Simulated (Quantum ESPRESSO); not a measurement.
# Band extrema and thermoelectric coefficients of Ca2SeO (invented, started as CuAu-ordered zincblende)

Aim: where do the bands of Ca2SeO (invented, started as CuAu-ordered zincblende) have their extrema, how heavy are electrons and holes, and what Seebeck coefficient follows?

Method: DFT PBEsol, scalar-relativistic, plane waves, GBRV ultrasoft pseudopotentials, in Quantum ESPRESSO 7.5.

This is a report of a sequence of runs, with most program output left out.

### 1. Starting point

The structure is tetragonal, space group P-4m2 (No. 115). The conventional cell has a = 4.311 Å, b = 4.311 Å, c = 6.097 Å, α = 90.00°, β = 90.00°, γ = 90.00°. Nearest to O lie 4 Ca at 2.64 Å. Se has 4 Ca at 2.64 Å nearest. Nearest to Ca lie 2 O at 2.64 Å and 2 Se at 2.64 Å. Farther neighbours and most contacts between anions are not listed.

Structure file:

```cif
data_structure
_symmetry_space_group_name_H-M 'P-4m2'
_symmetry_Int_Tables_number 115
_cell_length_a 4.3111
_cell_length_b 4.3111
_cell_length_c 6.0968
_cell_angle_alpha 90.000
_cell_angle_beta 90.000
_cell_angle_gamma 90.000
_cell_volume 113.31
loop_
_atom_site_label
_atom_site_type_symbol
_atom_site_symmetry_multiplicity
_atom_site_Wyckoff_symbol
_atom_site_fract_x
_atom_site_fract_y
_atom_site_fract_z
_atom_site_occupancy
O1 O 1 a 0.00000 0.00000 0.00000 1
Se1 Se 1 c 0.50000 0.50000 0.50000 1
Ca1 Ca 2 g 0.00000 0.50000 0.25000 1
```

### 2. A first look on a coarse mesh

A coarse mesh with broad smearing shows cheaply whether there is a gap and how far the cell is from rest. The later settings follow from it.

The input, probe.in:

```
 &control
    calculation='scf',
    prefix='x',
    outdir='./tmp',
    pseudo_dir='./pseudo',
    tprnfor=.true.,
    tstress=.true.,
    verbosity='high',
 /
 &system
    ibrav=0,
    nat=4,
    ntyp=3,
    ecutwfc=45.0,
    ecutrho=270.0,
    occupations='smearing',
    smearing='gaussian',
    degauss=0.01,
 /
 &electrons
    conv_thr=1.0d-07,
    mixing_beta=0.7,
    electron_maxstep=100,
 /
ATOMIC_SPECIES
 O      15.9990  O.upf
 Se     78.9710  Se.upf
 Ca     40.0780  Ca.upf
CELL_PARAMETERS angstrom
     4.311100000    0.000000000    0.000000000
     0.000000000    4.311100000    0.000000000
     0.000000000    0.000000000    6.096820000
ATOMIC_POSITIONS crystal
 O      0.000000000   0.000000000   0.000000000
 Se     0.500000000   0.500000000   0.500000000
 Ca     0.000000000   0.500000000   0.250000000
 Ca     0.500000000   0.000000000   0.750000000
K_POINTS automatic
 4 4 4 0 0 0
```

Started as:

```console
$ OMP_NUM_THREADS=1 mpirun -n 4 pw.x -nk 4 -in probe.in > probe.out
```

Wall time 16 s (4 MPI ranks of Intel Xeon Platinum 8375C at 2.90GHz (Ice Lake), shared host); peak memory 0.15 GiB; 62 s of CPU time.

A gap read on the k-mesh alone can miss the band edges.

Numbers from this step:

```yaml
free_energy: -3069.5400 eV
energy_per_atom: -767.3850 eV
volume_per_atom: 28.33 Å³
pressure: -2.246 GPa
gap_on_the_ground_state_mesh: 2.179 eV
```

Force by atom:

| atom | x (eV/Å) | y (eV/Å) | z (eV/Å) | size |
| --- | --- | --- | --- | --- |
| O1 | 0.00 | 0.00 | 0.00 | 0.00 |
| Se2 | 0.00 | 0.00 | 0.00 | 0.00 |
| Ca3 | 0.00 | 0.00 | -2.93 | 2.93 |
| Ca4 | 0.00 | 0.00 | 2.93 | 2.93 |

The cell starts stretched (-2.2 GPa), and the mesh shows a gap of 2.18 eV.

### 3. Relaxing the structure

Gaps and masses hang on the geometry, which is therefore relaxed at this level first.

The input, relax.in:

```
 &control
    calculation='vc-relax',
    prefix='x',
    outdir='./tmp',
    pseudo_dir='./pseudo',
    tprnfor=.true.,
    tstress=.true.,
    forc_conv_thr=2.0d-05,
    etot_conv_thr=1.0d-07,
    nstep=40,
 /
 &system
    ibrav=0,
    nat=4,
    ntyp=3,
    ecutwfc=45.0,
    ecutrho=270.0,
    occupations='fixed',
    nbnd=18,
 /
 &electrons
    conv_thr=1.0d-11,
    mixing_beta=0.7,
    electron_maxstep=100,
 /
 &ions
 /
 &cell
    press_conv_thr=0.1,
 /
ATOMIC_SPECIES
 O      15.9990  O.upf
 Se     78.9710  Se.upf
 Ca     40.0780  Ca.upf
CELL_PARAMETERS angstrom
     4.311100000    0.000000000    0.000000000
     0.000000000    4.311100000    0.000000000
     0.000000000    0.000000000    6.096820000
ATOMIC_POSITIONS crystal
 O      0.000000000   0.000000000   0.000000000
 Se     0.500000000   0.500000000   0.500000000
 Ca     0.000000000   0.500000000   0.250000000
 Ca     0.500000000   0.000000000   0.750000000
K_POINTS automatic
 6 6 4 0 0 0
```

Started as:

```console
$ OMP_NUM_THREADS=1 mpirun -n 4 pw.x -nk 4 -in relax.in > relax.out
```

Wall time 8.3 min (4 MPI ranks); peak memory 0.16 GiB.

Relaxation path (22 of 38):

| step | energy less that of the first step (eV) | largest force (eV/Å) | volume (Å³) |
| --- | --- | --- | --- |
| 1 | 0.0000 | 2.9273 | 113.31 |
| 3 | -0.7913 | 1.8739 | 109.39 |
| 5 | -1.4097 | 0.3458 | 98.17 |
| 6 | -1.4200 | 0.0974 | 98.71 |
| 8 | -1.4263 | 0.0044 | 97.61 |
| 10 | -1.4280 | 0.0260 | 96.68 |
| 12 | -1.4289 | 0.0224 | 96.55 |
| 13 | -1.4298 | 0.0206 | 96.47 |
| 15 | -1.4332 | 0.0186 | 96.25 |
| 17 | -1.4414 | 0.0333 | 95.69 |
| 19 | -1.4709 | 0.1457 | 94.14 |
| 20 | -1.5170 | 0.3130 | 92.39 |
| 22 | -1.5581 | 0.8550 | 82.72 |
| 24 | -1.6589 | 0.7391 | 85.80 |
| 26 | -1.7597 | 0.4244 | 87.01 |
| 27 | -1.8031 | 0.2425 | 87.59 |
| 29 | -1.8463 | 0.0845 | 87.05 |
| 31 | -1.8963 | 0.0189 | 84.48 |
| 33 | -1.9038 | 0.0299 | 83.08 |
| 34 | -1.9066 | 0.0110 | 82.64 |
| 36 | -1.9070 | 0.0001 | 82.42 |
| 38 | -1.9023 | 0.0000 | 82.42 |

| cell as run | before | after | change |
| --- | --- | --- | --- |
| a (Å) | 4.311 | 4.569 | +6.0 % |
| b (Å) | 4.311 | 4.569 | +6.0 % |
| c (Å) | 6.097 | 3.948 | -35.3 % |
| volume (Å³/atom) | 28.33 | 20.60 | -27.3 % |

The atoms that moved most (Å, as changes of fractional coordinates times the final cell):

| atom | dx | dy | dz | length |
| --- | --- | --- | --- | --- |
| Ca4 | 0.000 | 0.000 | 0.987 | 0.987 |
| Ca3 | 0.000 | 0.000 | -0.987 | 0.987 |

This step gave:

| Item | Value |
| --- | --- |
| free energy | -3071.4433 eV |
| energy per atom | -767.8608 eV |
| volume per atom | 20.60 Å³ |
| pressure | -0.007667 GPa |
| gap on the ground-state mesh | 1.829 eV |

The relaxation ends with a largest force of 1.6e-5 eV/Å.

### 4. Ground state

The self-consistent density of the unstrained cell, on which its band runs build.

The input, scf.in:

```
 &control
    calculation='scf',
    prefix='x',
    outdir='./tmp',
    pseudo_dir='./pseudo',
    tprnfor=.true.,
    tstress=.true.,
 /
 &system
    ibrav=0,
    nat=4,
    ntyp=3,
    ecutwfc=45.0,
    ecutrho=270.0,
    occupations='fixed',
    nbnd=18,
 /
 &electrons
    conv_thr=1.0d-12,
    mixing_beta=0.7,
    electron_maxstep=100,
 /
ATOMIC_SPECIES
 O      15.9990  O.upf
 Se     78.9710  Se.upf
 Ca     40.0780  Ca.upf
CELL_PARAMETERS angstrom
     4.569272254    0.000000000    0.000000000
     0.000000000    4.569272254    0.000000000
     0.000000000    0.000000000    3.947501312
ATOMIC_POSITIONS crystal
 O      0.000000000   0.000000000   0.000000000
 Se     0.500000000   0.500000000   0.500000000
 Ca     0.000000000   0.500000000   0.000000000
 Ca     0.500000000   0.000000000   1.000000000
K_POINTS automatic
 6 6 4 0 0 0
```

Started as:

```console
$ OMP_NUM_THREADS=1 mpirun -n 4 pw.x -nk 4 -in scf.in > scf.out
```

Wall time 16 s (4 MPI ranks); peak memory 0.11 GiB; 62 s of CPU time.

At this level the gap is 1.83 eV on the k-mesh of the self-consistent run, which can miss the band edges.

### 5. Bands over the whole zone

A mesh of 12×12×14 points at fixed density shows where the extrema lie and feeds the interpolation.

nscf.in, as its differences from scf.in of step 4:

```diff
@@ -1,3 +1,4 @@
  &control
-    calculation='scf',
+  verbosity = 'high'
+    calculation='nscf',
     prefix='x',
@@ -5,6 +6,5 @@
     pseudo_dir='./pseudo',
-    tprnfor=.true.,
-    tstress=.true.,
  /
  &system
+  nbnd = 26
     ibrav=0,
@@ -15,5 +15,6 @@
     occupations='fixed',
-    nbnd=18,
  /
  &electrons
+  diago_full_acc = .true.
+  diago_thr_init = 1.0d-9
     conv_thr=1.0d-12,
@@ -36,2 +37,2 @@
 K_POINTS automatic
- 6 6 4 0 0 0
+ 12 12 14 0 0 0
```

Started as:

```console
$ OMP_NUM_THREADS=1 mpirun -n 4 pw.x -nk 4 -in nscf.in > nscf.out
```

The job ended after 58 s (4 MPI ranks; peak memory 0.09 GiB).

This step gave:

| Item | Value |
| --- | --- |
| gap on the band mesh | 1.829 eV |

### 6. Bands along a path

The levels are followed along a path through the zone.

A path through the symmetry points, for the eye.

bands.in, as its differences from nscf.in of step 5:

```diff
@@ -2,3 +2,3 @@
   verbosity = 'high'
-    calculation='nscf',
+    calculation='bands',
     prefix='x',
@@ -36,3 +36,12 @@
  Ca     0.500000000   0.000000000   1.000000000
-K_POINTS automatic
- 12 12 14 0 0 0
+K_POINTS crystal
+ 75
+   0.000000000  0.000000000  0.000000000 1
+   0.000000000  0.062500000  0.000000000 1
+   0.000000000  0.125000000  0.000000000 1
+   0.000000000  0.187500000  0.000000000 1
+   0.000000000  0.250000000  0.000000000 1
+   0.000000000  0.312500000  0.000000000 1
+   0.000000000  0.375000000  0.000000000 1
+   0.000000000  0.437500000  0.000000000 1
+      [... 67 more points cut here ...]
```

Started as:

```console
$ OMP_NUM_THREADS=1 mpirun -n 4 pw.x -nk 4 -in bands.in > bands.out
```

It took 19 s on 4 MPI ranks; peak memory 0.09 GiB.

Electronic bands along the path, in eV, zero at the Fermi or highest occupied level of the dense run; v1 is the highest filled band, c1 the lowest empty one:

| point | v4 | v3 | v2 | v1 | c1 | c2 | c3 | c4 |
| --- | --- | --- | --- | --- | --- | --- | --- | --- |
| Γ | -0.86 | -0.20 | -0.20 | 0.00 | 1.83 | 3.09 | 3.21 | 3.50 |
| halfway | -1.20 | -0.96 | -0.54 | -0.30 | 2.32 | 3.62 | 3.90 | 4.62 |
| X | -1.14 | -1.07 | -0.94 | -0.54 | 2.93 | 4.12 | 4.77 | 4.93 |
| halfway | -1.38 | -1.31 | -1.28 | -0.66 | 3.52 | 4.40 | 5.22 | 5.58 |
| M | -1.52 | -1.52 | -1.46 | -0.77 | 4.33 | 4.33 | 4.94 | 5.62 |
| halfway | -1.40 | -1.12 | -0.94 | -0.50 | 2.79 | 4.26 | 4.53 | 5.32 |
| Γ | -0.86 | -0.20 | -0.20 | 0.00 | 1.83 | 3.09 | 3.21 | 3.50 |
| halfway | -1.54 | -0.63 | -0.44 | -0.44 | 3.26 | 3.42 | 4.46 | 5.27 |
| Z | -1.68 | -0.97 | -0.59 | -0.59 | 3.45 | 5.63 | 5.63 | 5.78 |
| halfway | -1.59 | -1.22 | -0.71 | -0.48 | 3.86 | 4.99 | 5.37 | 5.57 |
| R | -1.73 | -1.49 | -0.82 | -0.20 | 4.31 | 4.38 | 4.46 | 5.65 |
| halfway | -1.89 | -1.54 | -1.51 | -0.72 | 3.85 | 4.01 | 4.86 | 5.64 |
| A | -2.17 | -1.64 | -1.54 | -1.54 | 3.52 | 3.52 | 5.05 | 5.60 |
| halfway | -1.60 | -1.41 | -1.33 | -0.57 | 3.86 | 4.84 | 4.91 | 5.82 |
| Z | -1.68 | -0.97 | -0.59 | -0.59 | 3.45 | 5.63 | 5.63 | 5.78 |
| jump to X | -1.14 | -1.07 | -0.94 | -0.54 | 2.93 | 4.12 | 4.77 | 4.93 |
| halfway | -1.72 | -1.32 | -0.88 | -0.49 | 4.02 | 4.51 | 4.98 | 4.99 |
| R | -1.73 | -1.49 | -0.82 | -0.20 | 4.31 | 4.38 | 4.46 | 5.65 |
| jump to M | -1.52 | -1.52 | -1.46 | -0.77 | 4.33 | 4.33 | 4.94 | 5.62 |
| halfway | -2.02 | -1.51 | -1.51 | -1.24 | 4.18 | 4.18 | 5.05 | 5.79 |
| A | -2.17 | -1.64 | -1.54 | -1.54 | 3.52 | 3.52 | 5.05 | 5.60 |

On this path the gap is direct, 1.83 eV, with the valence top at Γ and the conduction bottom at Γ.

### 7. Curvature at the band edges

Central differences along 13 directions give the curvature at each extremum. Two step lengths are used, which the caption names.

Edit bands.in of step 6 so:

```diff
@@ -37,11 +37,11 @@
 K_POINTS crystal
- 75
+ 159
    0.000000000  0.000000000  0.000000000 1
-   0.000000000  0.062500000  0.000000000 1
-   0.000000000  0.125000000  0.000000000 1
-   0.000000000  0.187500000  0.000000000 1
-   0.000000000  0.250000000  0.000000000 1
-   0.000000000  0.312500000  0.000000000 1
-   0.000000000  0.375000000  0.000000000 1
-   0.000000000  0.437500000  0.000000000 1
-      [... 67 more points cut here ...]
+   0.005817778  0.000000000  0.000000000 1
+   0.000000000  0.005817778  0.000000000 1
+   0.000000000  0.000000000  0.005026115 1
+   0.004113790  0.004113790  0.000000000 1
+   0.004113790 -0.004113790  0.000000000 1
+   0.004113790  0.000000000  0.003554000 1
+   0.004113790  0.000000000 -0.003554000 1
+      [... 151 more points cut here ...]
```

The job ended after 36 s (4 MPI ranks; peak memory 0.09 GiB).

Numbers from this step:

```yaml
gap: 1.829 eV
least_direct_gap_at_the_extrema: 1.829 eV
```

Principal masses from central differences at 0.008 and 0.03 1/Å; none where several bands meet, where no mass tensor could be fitted or where the gap at the point is too small for a parabola; 0.04 and 0.08 1/Å away from Γ, extrapolated to zero step, since the plane-wave count jumps with k. Band extrema:

| band | point | k1 | k2 | k3 | valleys in the zone | degeneracy | E - E_VBM (eV) | direct gap there (eV) | m1 (m_e) | m2 (m_e) | m3 (m_e) | DOS mass of one valley (m_e) | conductivity mass (m_e) | non-parabolicity (1/eV) |
| --- | --- | --- | --- | --- | --- | --- | --- | --- | --- | --- | --- | --- | --- | --- |
| conduction | Γ | 0 | 0 | 0 | 1 | 1 | 1.829 | 1.829 | 0.177 | 0.739 | 0.739 | 0.459 | 0.359 | - |
| valence | Γ | 0 | 0 | 0 | 1 | 1 | 0 | 1.829 | 0.295 | 1.05 | 1.05 | 0.688 | 0.567 | - |
| valence | R | 0 | -0.5 | -0.5 | 2 | 1 | -0.2022 | 4.512 | 0.704 | 1.13 | 1.6 | 1.09 | 1.03 | - |

Cartesian directions of the cell. Directional masses, by row:

| band | point | branch from the edge | offset from the edge (eV) | m along 100 (m_e) | m along 010 (m_e) | m along 001 (m_e) | m along 110 (m_e) | m along 101 (m_e) | m along 011 (m_e) | m along 111 (m_e) |
| --- | --- | --- | --- | --- | --- | --- | --- | --- | --- | --- |
| conduction | Γ | 1 | 0 | 0.739 | 0.739 | 0.177 | 0.738 | 0.286 | 0.286 | 0.359 |
| valence | Γ | 1 | 0 | 1.05 | 1.05 | 0.295 | 1.05 | 0.461 | 0.461 | 0.566 |
| valence | R | 1 | 0 | 0.704 | 1.6 | 1.13 | 0.978 | 0.869 | 1.33 | 1.03 |

Band alignment, in eV, zero at the valence-band maximum:

|  | energy (eV) |
| --- | --- |
| conduction Γ | 1.83 |
| valence Γ | 0.00 |
| valence R | -0.20 |

The refined gap is 1.829 eV, within a few meV of the value on the ground-state mesh.

(Continued in part 2 of 2.)

[Launcher and loader lines and one remark on files are left out of these logs.]

[Logs are printed without paths, hosts, clocks, repeated set-up lines and the standing remarks that a program may print on its own settings, such as how far it seeks lower states.]

[Hosts, paths, dates, database ids (printed as entryN), source tags and the programs' standing remarks are cut or masked in the printed files.]
